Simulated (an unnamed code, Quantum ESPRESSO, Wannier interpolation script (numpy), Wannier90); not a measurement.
# free-standing triangular Cr monolayer, spacing 2.867 A: Hall conductivities by two programs, part 2 of 2

The same cell of free-standing triangular Cr monolayer, spacing 2.867 A goes through two programs. Which numbers are robust?

unnamed code, and Quantum ESPRESSO with Wannier90; PBEsol, plane waves, spinors with spin–orbit coupling; Wannier interpolation.

So far, Hall conductivity along the spin axis (e²/h): step 4 (interpolation on dense meshes) -0.342.

### 8. Wannier90

Level of this step: PBEsol plane-wave DFT on spinors with spin-orbit coupling, PseudoDojo norm-conserving fully relativistic potentials; Wannier functions (Wannier90).

The subspace is chosen for smoothness across the zone with the frozen states kept; with no localisation steps the functions are the projections of the trial orbitals on that subspace.

Contents of w.win:

```
num_wann = 18
num_bands = 81
exclude_bands = 1-8
dis_win_max = 26.54
dis_froz_max = 1.72
dis_num_iter = 40
dis_conv_tol = 1e-7
dis_mix_ratio = 0.8
num_iter = 0
conv_tol = 1e-6
conv_window = 4
num_print_cycles = 50
guiding_centres = true
spinors = true
spn_formatted = true
write_u_matrices = true
begin projections
f=0.000000,0.000000,0.500000:s;p;d
end projections
begin unit_cell_cart
ang
 2.86700000 0.00000000 0.00000000
 -1.43350000 2.48289500 0.00000000
 0.00000000 0.00000000 14.00000000
end unit_cell_cart
begin atoms_frac
Cr 0.00000000 0.00000000 0.50000000
end atoms_frac
mp_grid = 6 6 1
begin kpoints
 0.0000000000 0.0000000000 0.0000000000
 0.0000000000 0.1666666667 0.0000000000
 0.0000000000 0.3333333333 0.0000000000
 ... (the rest of the uniform mesh)
end kpoints
```

Launch:

```console
> OMP_NUM_THREADS=1 mpirun -n 2 wannier90.x w > wannier90.out
```

The log of the run:

```text
[excerpt: banners, tables of k-points and intermediate centres left out]
                                    SYSTEM
                                    ------
                              Lattice Vectors (Ang)
                    a_1     2.867000   0.000000   0.000000
                    a_2    -1.433500   2.482895   0.000000
                    a_3     0.000000   0.000000  14.000000
                   Unit Cell Volume:      99.65844  (Ang^3)
                        Reciprocal-Space Vectors (Ang^-1)
                    b_1     2.191554   1.265294  -0.000000
[...]
 All done: wannier90 exiting
```

Wannier90's subspace iteration was stopped at its cap, which is common practice; the check of the interpolation is the first test of the model.

Numbers from this step:

```
gauge-invariant spread : 16.96 Å²
diagonal spread        : 4.68e-4 Å²
off-diagonal spread    : 11.95 Å²
total spread           : 28.91 Å²
```

Interpolated by postw90 (geninterp) along a path through the zone, the model misses the run's bands near the Fermi energy by 18 meV r.m.s. (118 meV at most).

### 9. Berry-phase sums

The same sums are made on Wannier90's model.

A script takes Wannier90's subspace and gauge as they are, with no iterations of its own, and reads the exact spin matrices. Pairs of states closer than 0.02 eV are damped in the spin and orbital sums (the key broadening serves the optics alone). Meshes are rounded to multiples of the Wannier mesh, and the results are averaged over the point group, which imposes its zeros and equalities. The key l_leaves_out drops the listed p shells from the orbital operator. The cell holds 14.0 Å along the normal, vacuum included. Logs give S/cm of that cell; tables and results give the sheet's conductance, and components with a current or field along the normal have no meaning. The axis is that of the majority spin, which the programs print as a positive magnetization.

Contents of berry.in:

```
seed = w
model = wannier90
reduce_mesh = true
fermi_energy = -1.27791
temperature = 200
threads = 2
electrons = 6
moments = -0.000 0.000 3.849
meshes = 66 66 1  138 138 1  210 210 1
outer_window = -6.72 26.54
frozen_window = -6.72 1.72
l_leaves_out = 2  # p shells of the metals
broadening = 0.2
plane = -0.5 -0.5 -0.0  1 0 0  0 1 0
plane_points = 61
node_window = 0.2
node_mesh = 14
```

Launch:

```console
> python berry.py berry.in
```

The log of the run:

```text
Wannier interpolation of Berry-phase quantities

 bands 81, functions 18, k-points 36 (6 6 1), neighbours 8
 states in the outer window: 57 to 80; frozen: 9 to 12
 subspace: Omega_I = 16.9612 A^2 [...]; least singular value of the projections 2.11e-01; [...]; share on the trial orbitals 0.9756
 total spread 28.9129 A^2
   n      centre (A)                     spread (A^2)
   1    0.0000    0.0000    7.0000     2.3069
   2    0.0000    0.0000    7.0000     2.3936
   3    0.0000    0.0000    7.0000     3.2755
   4    0.0000    0.0000    7.0000     2.7150
   5    0.0000    0.0000    7.0000     2.5030
   6    0.0000    0.0000    7.0000     2.6363
[...]
sums are averaged over 24 operations of the point group (12 with time reversal)
 Fermi level of the model for 6 electrons at 200 K: -1.3054 eV (-28 meV from the typed one)
 model ready after 1 s

 anomalous Hall conductivity at the Fermi level (S/cm)
   mesh            T = 0: yz          zx          xy    |  T: yz          zx          xy       seconds   points summed
   66   66    1          0.0         0.0       -80.8  |         0.0         0.0       -87.2       1.1      4356
  138  138    1          0.0         0.0       -83.5  |         0.0         0.0       -89.1       0.5      2016
  210  210    1          0.0         0.0       -80.4  |         0.0         0.0       -87.1       1.1      4320
 mesh 66 66 1: spin Hall z:xy x:yz y:zx      41.5       0.8       0.6; orbital     499.6     -85.3     122.1; Nernst   0.000   0.000  -0.432
 mesh 138 138 1: spin Hall z:xy x:yz y:zx      41.6       0.8       0.6; orbital     497.8     -85.4     121.4; Nernst   0.000   0.000  -0.524
 mesh 210 210 1: spin Hall z:xy x:yz y:zx      41.0       0.8       0.6; orbital     498.4     -85.4     121.4; Nernst   0.000   0.000  -0.463
 largest part removed by the averaging on the shifted mesh 66 66 1 (noise of model and mesh): ahc 0, shc 0, ohc 4

 at the Fermi level, T = 200 K: states below 6.000, density of states 0.914 /eV a cell
 anomalous Nernst conductivity yz zx xy (A/(m K)):     0.000     0.000    -0.463
 plasma energies xx yy zz (eV):    2.884    2.884    0.000
 spin moment of the model (muB):    0.000    0.000    4.554
 orbital moment about the atoms (muB):   0.0000   0.0000  -0.0198
 spin Hall conductivity ((hbar/e) S/cm); rows current, columns field
   x         0.0        0.0        0.0
             0.0        0.0        0.8
             0.0       -0.6        0.0
   y         0.0        0.0       -0.8
             0.0        0.0        0.0
             0.6        0.0        0.0
   z         0.0       41.0        0.0
           -41.0        0.0        0.0
             0.0        0.0        0.0
 orbital (atom-centred) Hall conductivity ((hbar/e) S/cm); rows current, columns field
   x         0.0        0.0        0.0
             0.0        0.0      -85.4
             0.0     -121.4        0.0
   y         0.0        0.0       85.4
             0.0        0.0        0.0
           121.4        0.0        0.0
   z         0.0      498.4        0.0
          -498.4        0.0        0.0
             0.0        0.0        0.0
[...]
curvature map on 61 x 61 points: largest |Omega| x y z (A^2)        0.0        0.0       86.5

 touching points of neighbouring bands within 0.2 eV: 2 found (0 s; the search isn't exhaustive)
    k (fractional)              lower band  E-EF (eV)  Chern number
   0.0803   0.4614   0.0000        5      -0.121 line or unresolved
   0.4613   0.0803   0.0000        5      -0.121 line or unresolved

 done after 4 s
```

Elapsed: 4.8 s, on 2 threads; peak memory 0.2 GiB; 7.6 s of CPU time.

Counting electrons on the dense mesh moves the Fermi energy by -28 meV from the typed one; the mesh and smearing of the self-consistent run and the miss of the model all enter. All sums of the script use the moved value.

The model follows the run's bands within 1.5 eV of the Fermi energy to 18 meV r.m.s. and 118 meV at worst, inside the 50 and 400 meV that were set as limits.

On the meshes from coarse to fine the Hall conductance at 200 K reads -0.315, -0.322 and -0.315 e²/h. The last step changes it by about 2 %, so at the Fermi energy the sum has settled for this model.

On the meshes from coarse to fine the spin Hall component z:xy at 200 K reads 0.150, 0.150 and 0.148 (hbar/e) e²/h. The last step changes it by about 1 %, so at the Fermi energy the sum has settled for this model.

### 10. The two chains compared

Potentials: norm-conserving in the unnamed code, norm-conserving in Quantum ESPRESSO (the same PseudoDojo files). Cutoffs 1020 and 1088.5 eV, self-consistent meshes 8×8×1 and 8×8×1, smearing 0.05 and 0.05 eV.

```tsv
quantity	unnamed code	Quantum ESPRESSO
Hall conductivity, xy (e²/h)	-0.342	-0.315
spin Hall conductivity ((hbar/e) e²/h)	0.145	0.148
miss along the path near the Fermi energy, r.m.s. (eV)	0.01369	0.0183
```

The runs together. The anomalous Hall conductivity by shift of the Fermi energy, zero at the neutral filling:

```tsv
shift of the Fermi energy (eV)	unnamed code (e²/h)	Quantum ESPRESSO (e²/h)
-1.50	-0.005	0.104
-1.40	0.672	1.08
-1.30	0.683	0.631
-1.20	0.905	0.954
-1.10	0.52	0.454
-1.00	0.167	0.176
-0.90	-0.082	0.091
-0.80	0.054	0.051
-0.65	0.226	0.044
-0.55	-0.351	-0.468
-0.45	-0.308	-0.277
-0.35	-0.089	-0.117
-0.25	-0.121	-0.153
-0.15	-0.33	-0.454
-0.05	-0.709	-0.619
0.00	-0.342	-0.315
0.05	-0.219	-0.223
0.15	-0.17	-0.191
0.25	-0.186	-0.229
0.35	-0.28	-0.422
0.45	-1.11	-1.60
0.55	-0.707	-0.471
0.65	-0.228	-0.209
0.80	-0.249	-0.24
0.90	-0.293	-0.254
1.00	0.048	0.126
1.10	0.11	0.059
1.20	-0.024	-0.026
1.30	-0.03	-0.033
1.40	-0.114	-0.137
1.50	-0.213	-0.239
```

### 11. Size in conductance quanta

The log gives -87.1 S/cm for a cell 14.00 Å high. A sheet's conductance is that value times the height: -87.1 S/cm × 14.00×10⁻⁸ cm = -1.220×10⁻⁵ S. One quantum is e²/h = 3.874×10⁻⁵ S, so the sheet carries -0.315 e²/h, whatever the vacuum.

### 12. Results

- Hall conductivity, xy, the unnamed code: -0.342 e²/h
- Hall conductivity, xy, Quantum ESPRESSO: -0.315 e²/h
- spin Hall conductivity, the unnamed code: 0.145 (hbar/e) e²/h
- spin Hall conductivity, Quantum ESPRESSO: 0.148 (hbar/e) e²/h

What this shows: The Hall conductivities, -0.342 and -0.315, differ by 7.9 % of the larger. The spin Hall conductivities, 0.145 and 0.148, differ by 2.0 % of the larger. A shift of the Fermi energy by ±0.1 eV moves the largest component of the unnamed-code model between -0.754 and -0.181 e²/h, so doping, disorder or another functional can change it much. Over the scan the two curves (xy) lie furthest apart at a shift of 0.45 eV (-1.11 against -1.60), which is 31 % of the larger curve's peak. Both models are summed by one script on like meshes, so this tests the states and the Wannier functions, not the sum. The spin operators differ too: projected for the unnamed code, exact for Quantum ESPRESSO. The self-consistent runs give net moments of 4.52 and 4.52 μB a cell. In the results only the spin Hall component with the spin along the moments is given; where spin–orbit splittings are small, it also hangs on the damping of close pairs (0.02 eV here). Only the intrinsic part is computed; wherever there are carriers, scattering adds side-jump and skew parts of either sign. The typed magnetic state was kept; it was not shown to be the lowest, and a real sample may order otherwise. The atoms were not relaxed.

[Logs and program files are shortened in this print: banners, set-up blocks, solver, clock and traceback lines can be left out without a mark of their own.]

[Logs are printed without paths, hosts, clocks, repeated set-up lines and the standing remarks that a program may print on its own settings, such as how far it seeks lower states.]

[Hosts, paths, dates, database ids (printed as entryN), source tags and the programs' standing remarks are cut or masked in the printed files.]

[Where a cell is said to come from a database of computed structures, the database is the Materials Project.]

[Lattice constants of own cells that a recipe calls measured were typed without a cited source.]

[This study's Quantum ESPRESSO runs used version 7.5.]
